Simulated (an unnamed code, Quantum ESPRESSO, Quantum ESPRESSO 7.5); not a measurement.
# honeycomb CdS, 1 layer: simulated STM images

What would a tunnelling microscope show on honeycomb CdS, 1 layer at either bias?

Main program and level: Quantum ESPRESSO 7.5; plane-wave DFT, PBE, GBRV ultrasoft pseudopotentials (geometry and cross-check by the unnamed code with PAW datasets; geometry under PBE).

## Step 1: The starting structure

The cell holds 2 atoms: 1 S and 1 Cd. Cell: a = 4.250 Å, b = 4.250 Å, c = 16.000 Å, α = 90.0°, β = 90.0°, γ = 120.0°. It derives from CdS. Vacuum lies along c.

This sheet is a model structure: its symmetry is held, and its stability is not tested here.

## Step 2: Relaxation with the unnamed code

The geometry comes first, from a plane-wave PAW code, so that the later runs on this slab share one structure.

input.yaml reads:

```yaml
crystal:
  lattice:
    - [4.25, 0.0, 0.0]
    - [-2.125, 3.6806079661, 0.0]
    - [0.0, 0.0, 16.0]
  atoms:
    - { symbol: S, position: [0.6666666667, 0.3333333333, 0.5] }
    - { symbol: Cd, position: [0.3333333333, 0.6666666667, 0.5] }
kpoints:
  mp_grid: { grid: [6, 6, 1] }
hamiltonian:
  xc: pbe
scf:
  occupations: { method: fermi_dirac, width: 0.05 }
  convergence: { dr2_threshold: 1.0e-08 }
relax:
  f_tol: 0.02
output:
  write_potential: true
  write_density: true
  volumetric_format: npy
```

Launch:

```sh
$ dft run input.yaml --threads 2 --pin off --max-ram 4096MiB --backend cpu --events-out ev --progress --plain --runs-dir out
```

Numbers of over 12 decimals in the logs are rounded to 6 here.

The log of the run:

```text
Engine: dft, aarch64-unknown-linux-gnu
Pseudopotentials: kind: paw
Pseudopotential: S, paw, valence charge 6, recommended cutoff 420 eV (normal), S.paw
Pseudopotential: Cd, paw, valence charge 20, recommended cutoff 420 eV (normal), Cd.paw
Functional definition: PBE
  parameter kappa = 0.804
  parameter beta = 0.066725
  exchange = pbe_x(kappa = kappa, mu = beta*pi^2/3)
  correlation = pbe_c(beta = beta)
Crystal: 2 atoms, lattice volume = 250.281 Å³
Basis set: ecut = 420 eV, 4859 PW (Γ), exchange–correlation on 60×60×216 points (8 copies of the dense FFT grid, shifted against one another)
Bands: 17, of which v1, the nominal top of the filled ones, is band 13 counted from 1 (12 counted from 0)
Symmetry: 12 space group operations
Space group: P-6m2 (ITA 187), of the structure as read, at distance tolerance 6.3e-5 Å
k-points: 7 of 36 (time reversal used)
Non-local potential: S, projectors of the file, l = 0: 2, l = 1: 2, l = 2: 2
Non-local potential: Cd, projectors of the file, l = 0: 3, l = 1: 2, l = 2: 2, l = 3: 1
PAW form: soft (Blöchl's): semilocal exchange-correlation on the pseudo side does not see the compensation charge
PAW one-centre angular grid: S, 110 points (default); XC on 64 Gauss nodes
PAW one-centre angular grid: Cd, 590 points (default); XC on 64 Gauss nodes
Initial density: superposition of atomic densities (neutral atoms: chi_scale 0, normalization atom), corrected by the library's trained network
Initial wavefunctions: pseudopotential atomic-orbital guess
Functional: x = pbe(κ = 0.804, μ = 0.219515), c = pbe(β = 0.066725)
SCF iter   1: F=—  HF=-9157.327306 eV  |F-HF|=—  |Δ(HF+E_count)|=         —  Δρ=8.36e-4  dr2=1.97e-3  ethr=1.77e-3  ⟨swp⟩=7.0  Hψ=696  notcnv=0
preconditioner: auto → Resta (q_TF=auto, 1.871 Å⁻¹)  ε∞=1.8  [insulator: Δε(μ)=1.607 eV  Ē_g=11.382 eV  σ=0.050 eV  W_gap=1.00  n_scr=26 (ndim 8)  ℏωp=10.0 eV  f_vac=0.744  D(μ)=0.00/eV (n_scr^D=0)  ε∞_Penn≈1.8  vacuum switching on, ρ_ref=9.4e-3 e/Å³]
SCF iter   2: F=—  HF=-9157.328279 eV  |F-HF|=—  |Δ(HF+E_count)|=   9.72e-4  Δρ=3.06e-4  dr2=3.78e-4  ethr=7.58e-6  ⟨swp⟩=2.0  Hψ=264  notcnv=0
SCF iter   3: F=—  HF=-9157.328768 eV  |F-HF|=—  |Δ(HF+E_count)|=   4.89e-4  Δρ=1.54e-4  dr2=7.45e-5  ethr=1.45e-6  ⟨swp⟩=2.1  Hψ=212  notcnv=0
SCF iter   4: F=—  HF=-9157.328772 eV  |F-HF|=—  |Δ(HF+E_count)|=   3.89e-6  Δρ=4.41e-5  dr2=6.34e-6  ethr=2.87e-7  ⟨swp⟩=2.0  Hψ=170  notcnv=0
SCF iter   5: F=—  HF=-9157.328739 eV  |F-HF|=—  |Δ(HF+E_count)|=   3.28e-5  Δρ=7.65e-6  dr2=1.22e-7  ethr=2.44e-8  ⟨swp⟩=2.1  Hψ=202  notcnv=0
SCF iter   6: F=—  HF=-9157.328739 eV  |F-HF|=—  |Δ(HF+E_count)|=   2.42e-7  Δρ=4.02e-6  dr2=4.38e-8  ethr=4.71e-10  ⟨swp⟩=2.4  Hψ=219  notcnv=0
SCF iter   7: F=-9157.328739 eV  HF=-9157.328739 eV  |F-HF|=8.37e-11  |Δ(HF+E_count)|=   8.43e-9  Δρ=8.83e-7  dr2=2.37e-9  ethr=3.85e-11  ⟨swp⟩=6.1  Hψ=720  notcnv=0
SCF 1 converged in 7 iterations: F = -9157.328739 eV  dr2 = 2.37e-9
  greatest PAW one-centre occupation: 1.000 electrons in one spin orbital (limit 2), on the Cd atom at site 1 (counted from 0), in its partial waves of l = 0
relax step   1: F+E_penalty+E_count = -9157.32873910 eV  Δ(F+E_penalty+E_count) = +0.000e0 eV  max|allowed force component| = 2.313e-16 eV/Å  Δτ_max = 0.0000 Å  (7 SCF iters, accepted)
NSCF: frozen V_eff on 7 k-points
the band table was solved once a step of the walk had ended and its energy, with any forces and stress, was formed, with the checks that follow a solve (824 applications of the Hamiltonian). They found nothing against the state; the energy, forces and stress were not computed again (output.eigenvalues in the input reference)
SCF converged after 7 iterations
Free energy (F): -9157.328739 eV
Harris-Foulkes:  -9157.328739 eV  (|F-HF|=8.37e-11)
Internal energy: -9157.328739 eV  (E = F + TS)
E sigma→0 (E₀):  -9157.328739 eV
Entropy (-TS):   -0.000000 eV (-0.000 meV/atom)
Fermi energy:    -2.485028 eV
--- Per-component energies (eV) ---
  E_band       = -766.751387
  E_kinetic    = 610.635235
  E_local      = -12108.212273  (includes V_loc(G=0)·N_el)
  E_nonlocal   = 61.761664
  E_hartree    = 5761.030240
  E_xc         = -273.016807
  E_vxc        = -307.840275  (∫ρ·V_xc dr)
  E_paw        = -4683.638493  (= ΣΔE_a)
  E_vpaw       = -545.153762  (= ΣTr[D̂ρ^β])
  E_aug_tail   = 0.000015  (compensation charges beyond the density's cutoff)
  E_ewald      = 1474.111680
  E_smearing   = -0.000000  (= −TS)
  E_closure    = -0.000000  (closes the sum)
  Σ components = -9157.328739   (vs F -9157.328739, Δ=0.00e0)
--- Forces (eV/Å), atoms counted from 1 ---
  atom   1  S      0.00000000     0.00000000     0.00000000
  atom   2  Cd    -0.00000000    -0.00000000    -0.00000000
  max |Σ_I F_I| component: 1.48e-16 eV/Å
--- Band table (eV; the first three rows and the last of 7) ---
  k-point 0: bands = [... 9 lower, -10.2432, -4.5085, -3.3230, -3.3230, -1.6917, 1.8447, 2.0005, 3.0813]
  k-point 1: bands = [... 9 lower, -10.2160, -4.6231, -4.3004, -3.6964, -0.5557, 1.8703, 2.3002, 3.1931]
  k-point 2: bands = [... 9 lower, -10.1434, -6.2066, -4.3474, -3.8286, 0.3471, 1.6047, 2.8769, 3.8216]
  k-point 6: bands = [... 9 lower, -9.9002, -6.7461, -5.7418, -3.4179, 1.4375, 2.0421, 4.0182, 4.4782]
--- Relaxed structure (1 steps of the walk, 1 accepted, 0 SCFs on fresh bases) ---
  F+E_penalty+E_count = -9157.32873910 eV   max|allowed force component| = 2.313e-16 eV/Å
  atoms:
    - { symbol: S, position: [0.666667, 0.333333, 0.5] }
    - { symbol: Cd, position: [0.333333, 0.666667, 0.5] }
```

Wall time 2 s (2 threads of Arm Neoverse V1, shared host); peak memory 0.4 GiB.

The forces vanish from the start, and no atom moves.

Numbers from this step:

```
free energy         : -9157.3287 eV
Fermi energy        : -2.485 eV
gap by band count   : 1.631 eV
symmetry operations : 12
```

## Step 3: Self-consistent run

Both faces are alike, so no dipole correction is needed.

Level of this step: plane-wave DFT, PBE, GBRV ultrasoft pseudopotentials (Quantum ESPRESSO 7.5).

scf.in reads:

```
&control
  prefix = 'scf'
  outdir = './out'
  pseudo_dir = './pseudo'
  calculation = 'scf'
  tprnfor = .true.
/
&system
  ibrav = 0
  nat = 2
  ntyp = 2
  ecutwfc = 40
  ecutrho = 200
  occupations = 'smearing'
  smearing = 'gaussian'
  degauss = 0.01
/
&electrons
  conv_thr = 1e-07
  mixing_beta = 0.4
  electron_maxstep = 120
  mixing_mode = 'local-TF'
/
ATOMIC_SPECIES
  S   32.0600  s_pbe_v1.4.uspp.F.UPF
  Cd  112.4140  cd_pbe_v1.uspp.F.UPF
CELL_PARAMETERS angstrom
  4.25000000000932 0.00000000000000 0.00000000000000
  -2.12500000000466 3.68060796609193 0.00000000000000
  0.00000000000000 0.00000000000000 16.00000000000000
ATOMIC_POSITIONS crystal
  S   0.666666666667 0.333333333333 0.500000000000
  Cd  0.333333333333 0.666666666667 0.500000000000
K_POINTS automatic
  6 6 1 0 0 0
```

Launch:

```sh
$ OMP_NUM_THREADS=1 mpirun -n 2 pw.x -nk 2 -in scf.in > scf.out
```

The log of the run:

```text
Program PWSCF v.7.5 starts
[citation notice left out]

     Parallel version (MPI & OpenMP), running on       2 processor cores
     Number of MPI processes:                 2
     Threads/MPI process:                     1

     MPI processes distributed on     1 nodes
[...]
Current dimensions of program PWSCF are:
     Max number of different atomic species (ntypx) = 10
     Max number of k-points (npk) =  40000
     Max angular momentum in pseudopotentials (lmaxx) =  4
     Message from routine setup:
     using ibrav=0 with symmetry is DISCOURAGED, use correct ibrav instead

     K-points division:     npool     =       2
     Subspace diagonalization in iterative solution of the eigenvalue problem:
     a serial algorithm will be used

     G-vector sticks info
     --------------------
     sticks:   dense  smooth     PW     G-vecs:    dense   smooth      PW
     Sum         889     721    211                80621    57577    9119

     Using Slab Decomposition

     bravais-lattice index     =            0
     lattice parameter (alat)  =       8.0313  a.u.
     unit-cell volume          =    1688.9822 (a.u.)^3
     number of atoms/cell      =            2
     number of atomic types    =            2
     number of electrons       =        18.00
     number of Kohn-Sham states=           13
     kinetic-energy cutoff     =      40.0000  Ry
     charge density cutoff     =     200.0000  Ry
     scf convergence threshold =      1.0E-07
     mixing beta               =       0.4000
     number of iterations used =            8  local-TF  mixing
     Exchange-correlation= SLA  PW   PBE  PBE
                           (   1   4   3   4   0   0   0)

     celldm(1)=   8.031336  celldm(2)=   0.000000  celldm(3)=   0.000000
     celldm(4)=   0.000000  celldm(5)=   0.000000  celldm(6)=   0.000000

     crystal axes: (cart. coord. in units of alat)
               a(1) = (   1.000000   0.000000   0.000000 )
               a(2) = (  -0.500000   0.866025   0.000000 )
               a(3) = (   0.000000   0.000000   3.764706 )

     reciprocal axes: (cart. coord. in units 2 pi/alat)
               b(1) = (  1.000000  0.577350 -0.000000 )
               b(2) = (  0.000000  1.154701  0.000000 )
               b(3) = (  0.000000 -0.000000  0.265625 )

     PseudoPot. # 1 for S  read from file:
     ./pseudo/s_pbe_v1.4.uspp.F.UPF
     Pseudo is Ultrasoft + core correction, Zval =  6.0
     Generated by new atomic code, or converted to UPF format
     Using radial grid of  907 points,  6 beta functions with:
                l(1) =   0
                l(2) =   0
                l(3) =   1
                l(4) =   1
                l(5) =   2
                l(6) =   2
     Q(r) pseudized with  8 coefficients,  rinner =    1.300   1.300   1.300
                                                       1.300   1.300

     PseudoPot. # 2 for Cd read from file:
     ./pseudo/cd_pbe_v1.uspp.F.UPF
     Pseudo is Ultrasoft + core correction, Zval = 12.0
     Generated by new atomic code, or converted to UPF format
     Using radial grid of  889 points,  6 beta functions with:
                l(1) =   0
                l(2) =   0
                l(3) =   1
                l(4) =   1
                l(5) =   2
                l(6) =   2
     Q(r) pseudized with  6 coefficients,  rinner =    1.000   1.000   1.000
                                                       1.000   1.000

     atomic species   valence    mass     pseudopotential
     S                 6.00    32.06000     S ( 1.00)
     Cd               12.00   112.41400     Cd( 1.00)

     12 Sym. Ops. (no inversion) found

   Cartesian axes

     site n.     atom                  positions (alat units)
         1        S      tau(   1) = (   0.5000000   0.2886751   1.8823529  )
         2        Cd     tau(   2) = (  -0.0000000   0.5773503   1.8823529  )

     number of k points=     7  Gaussian smearing, width (Ry)=  0.0100
                       cart. coord. in units 2pi/alat
        k(    1) = (   0.0000000   0.0000000   0.0000000), wk =   0.0555556
        k(    2) = (   0.0000000   0.1924501   0.0000000), wk =   0.3333333
        k(    3) = (   0.0000000   0.3849002   0.0000000), wk =   0.3333333
        k(    4) = (   0.0000000  -0.5773503   0.0000000), wk =   0.1666667
        k(    5) = (   0.1666667   0.2886751   0.0000000), wk =   0.3333333
        k(    6) = (   0.1666667   0.4811252   0.0000000), wk =   0.6666667
        k(    7) = (   0.3333333   0.5773503   0.0000000), wk =   0.1111111

     Dense  grid:    80621 G-vectors     FFT dimensions: (  40,  40, 144)

     Smooth grid:    57577 G-vectors     FFT dimensions: (  36,  36, 125)

     Check: negative core charge=   -0.000001

     Initial potential from superposition of free atoms

     starting charge      17.4999, renormalised to      18.0000

     negative rho (up, down):  2.273E-02 0.000E+00
     Starting wfcs are   13 randomized atomic wfcs

     Self-consistent Calculation

     iteration #  1     ecut=    40.00 Ry     beta= 0.40
     Davidson diagonalization with overlap
     ethr =  1.00E-02,  avg # of iterations =  6.3

     Threshold (ethr) on eigenvalues was too large:
     Diagonalizing with lowered threshold

     Davidson diagonalization with overlap
     ethr =  7.78E-04,  avg # of iterations =  3.3

     negative rho (up, down):  2.160E-02 0.000E+00

     total energy              =    -138.89931406 Ry
     estimated scf accuracy    <       0.14155750 Ry

     iteration #  2     ecut=    40.00 Ry     beta= 0.40
[...]
negative rho (up, down):  2.101E-02 0.000E+00

[...]
total energy              =    -138.86503692 Ry
     estimated scf accuracy    <       0.06968724 Ry

     iteration #  3     ecut=    40.00 Ry     beta= 0.40
[...]
negative rho (up, down):  2.595E-02 0.000E+00

[...]
total energy              =    -138.87962331 Ry
     estimated scf accuracy    <       0.00317024 Ry

     iteration #  4     ecut=    40.00 Ry     beta= 0.40
[...]
c_bands:  1 eigenvalues not converged
     c_bands:  1 eigenvalues not converged
[...]
negative rho (up, down):  2.720E-02 0.000E+00

[...]
total energy              =    -138.87947960 Ry
     estimated scf accuracy    <       0.00141613 Ry

     iteration #  5     ecut=    40.00 Ry     beta= 0.40
[...]
negative rho (up, down):  2.635E-02 0.000E+00

[...]
total energy              =    -138.87978089 Ry
     estimated scf accuracy    <       0.00011935 Ry

     iteration #  6     ecut=    40.00 Ry     beta= 0.40
[...]
negative rho (up, down):  2.622E-02 0.000E+00

[...]
total energy              =    -138.87976712 Ry
     estimated scf accuracy    <       0.00011458 Ry

     iteration #  7     ecut=    40.00 Ry     beta= 0.40
[...]
negative rho (up, down):  2.477E-02 0.000E+00

[...]
total energy              =    -138.87974540 Ry
     estimated scf accuracy    <       0.00002208 Ry

     iteration #  8     ecut=    40.00 Ry     beta= 0.40
[...]
negative rho (up, down):  2.372E-02 0.000E+00

[...]
total energy              =    -138.87973216 Ry
     estimated scf accuracy    <       0.00000726 Ry

     iteration #  9     ecut=    40.00 Ry     beta= 0.40
[...]
negative rho (up, down):  2.282E-02 0.000E+00

[...]
total energy              =    -138.87972995 Ry
     estimated scf accuracy    <       0.00000206 Ry

     iteration # 10     ecut=    40.00 Ry     beta= 0.40
[...]
negative rho (up, down):  2.268E-02 0.000E+00

[...]
total energy              =    -138.87973063 Ry
     estimated scf accuracy    <       0.00000032 Ry

     iteration # 11     ecut=    40.00 Ry     beta= 0.40
[...]
negative rho (up, down):  2.269E-02 0.000E+00

[...]
total energy              =    -138.87973072 Ry
     estimated scf accuracy    <       0.00000011 Ry

     iteration # 12     ecut=    40.00 Ry     beta= 0.40
[...]
negative rho (up, down):  2.268E-02 0.000E+00

[...]
End of self-consistent calculation

          k = 0.0000 0.0000 0.0000 (  7147 PWs)   bands (ev):

   -15.2342 -11.2196 -11.2196 -10.6974 -10.6974 -10.4841  -4.7752  -3.5629
    -3.5629  -1.9613   1.5357   1.5585   2.5099

          k = 0.0000 0.1925 0.0000 (  7200 PWs)   bands (ev):

   -15.1494 -11.1792 -11.1491 -10.7267 -10.7015 -10.4552  -4.8755  -4.5653
    -3.9435  -0.8190   1.5811   1.8666   2.7317

          k = 0.0000 0.3849 0.0000 (  7218 PWs)   bands (ev):

   -14.9777 -11.0377 -10.9974 -10.7826 -10.7097 -10.3770  -6.4681  -4.6057
    -4.0893   0.0860   1.3387   2.5520   3.2955

          k = 0.0000-0.5774 0.0000 (  7230 PWs)   bands (ev):

   -14.8913 -10.9291 -10.9153 -10.8094 -10.7139 -10.3058  -7.1816  -4.9059
    -3.8095   0.2240   1.0475   3.5471   4.0208

          k = 0.1667 0.2887 0.0000 (  7204 PWs)   bands (ev):

   -15.0209 -11.1148 -11.0099 -10.7652 -10.7115 -10.3942  -5.9889  -4.6762
    -4.2185   0.2682   1.4716   2.4047   2.8845

          k = 0.1667 0.4811 0.0000 (  7237 PWs)   bands (ev):

   -14.8916 -11.0014 -10.8893 -10.7997 -10.7237 -10.2564  -6.9496  -5.3742
    -3.8174   0.9864   1.1723   3.2071   3.9891

[...]
the Fermi energy is    -2.7283 ev

!    total energy              =    -138.87973076 Ry
     estimated scf accuracy    <          3.4E-09 Ry
     smearing contrib. (-TS)   =      -0.00000000 Ry
     internal energy E=F+TS    =    -138.87973076 Ry

     The total energy is F=E-TS. E is the sum of the following terms:
     one-electron contribution =    -320.41597061 Ry
     hartree contribution      =     167.76817193 Ry
     xc contribution           =     -47.79619098 Ry
     ewald contribution        =      61.56425890 Ry

     convergence has been achieved in  12 iterations

     negative rho (up, down):  2.268E-02 0.000E+00

     Forces acting on atoms (cartesian axes, Ry/au):

     atom    1 type  1   force =     0.00000000    0.00000000    0.00000000
     atom    2 type  2   force =     0.00000000    0.00000000    0.00000000

     Total force =     0.000000     Total SCF correction =     0.000000

[...]
=------------------------------------------------------------------------------=
   JOB DONE.
=------------------------------------------------------------------------------=
```

Hardware: 2 MPI ranks.

This step gave:

- free energy: -1889.5550 eV
- Fermi energy: -2.728 eV

## Step 4: Electrostatic potential

The electrostatic potential (plot_num = 11) is written and averaged over planes.

pot.in reads:

```
&inputpp
  prefix = 'scf'
  outdir = './out'
  filplot = 'pot.dat'
  plot_num = 11
/
```

Launch:

```sh
$ OMP_NUM_THREADS=1 mpirun -n 2 pp.x -in pot.in > pot.out
```

The log of the run:

```text
[banner, memory and clock lines left out]
Program POST-PROC v.7.5 starts

          URL

     ./out/scf.save/

     IMPORTANT: XC functional enforced from input :
     Exchange-correlation= PBE
                           (   1   4   3   4   0   0   0)
     Any further DFT definition will be discarded
     Please, verify this is what you really want

     Check: negative core charge=   -0.000001

     negative rho (up, down):  2.268E-02 0.000E+00

     Calling punch_plot, plot_num =  11
     Writing data to file  pot.dat
     Message from routine chdens:
     namelist plot not found or invalid, exiting
```

Numbers from this step:

| Quantity | Value |
| --- | --- |
| slope of the potential above | 6.93e-5 eV/Å |
| upper vacuum line continued to the top atoms, over the Fermi level | 4.920 eV |
| slope of the potential below | -5.47e-5 eV/Å |
| lower vacuum line continued to the bottom atoms, over the Fermi level | 4.920 eV |
| vacuum level at the upper face over a Fermi level inside the gap | 4.920 eV |
| vacuum level at the lower face over a Fermi level inside the gap | 4.920 eV |

Electrostatic potential energy of an electron; zero at the Fermi level, which the smearing puts inside the gap. Potential energy, planar mean against z:

| z (Å) | potential energy, planar mean (eV) |
| --- | --- |
| 0.0 | 4.92 |
| 0.5 | 4.92 |
| 1.0 | 4.92 |
| 1.5 | 4.92 |
| 2.0 | 4.92 |
| 2.5 | 4.92 |
| 3.0 | 4.92 |
| 3.5 | 4.92 |
| 4.0 | 4.92 |
| 4.5 | 4.92 |
| 5.0 | 4.91 |
| 5.5 | 4.88 |
| 6.0 | 4.75 |
| 6.5 | 4.21 |
| 7.0 | 1.88 |
| 7.5 | -6.59 |
| 8.0 | -13.8 |
| 8.5 | -6.59 |
| 9.0 | 1.88 |
| 9.5 | 4.21 |
| 10.0 | 4.75 |
| 10.5 | 4.88 |
| 11.0 | 4.91 |
| 11.5 | 4.92 |
| 12.0 | 4.92 |
| 12.5 | 4.92 |
| 13.0 | 4.92 |
| 13.5 | 4.92 |
| 14.0 | 4.92 |
| 14.5 | 4.92 |
| 15.0 | 4.92 |
| 15.5 | 4.92 |

The vacuum is flat to 0.1 meV/Å, so its level is well defined. Inside the slab the curve depends on the local part of the pseudopotentials; only the vacuum level has a meaning of its own.

(Part 1 of 3 ends here.)

[Logs are printed without paths, hosts, clocks, repeated set-up lines and the standing remarks that a program may print on its own settings, such as how far it seeks lower states.]

[Hosts, paths, dates, database ids (printed as entryN), source tags and the programs' standing remarks are cut or masked in the printed files.]

[Maps of the electrostatic potential energy from the unnamed code leave out the sawtooth potential of an applied field or a dipole correction, so their vacuum need not be flat; planar profiles and work functions include it.]
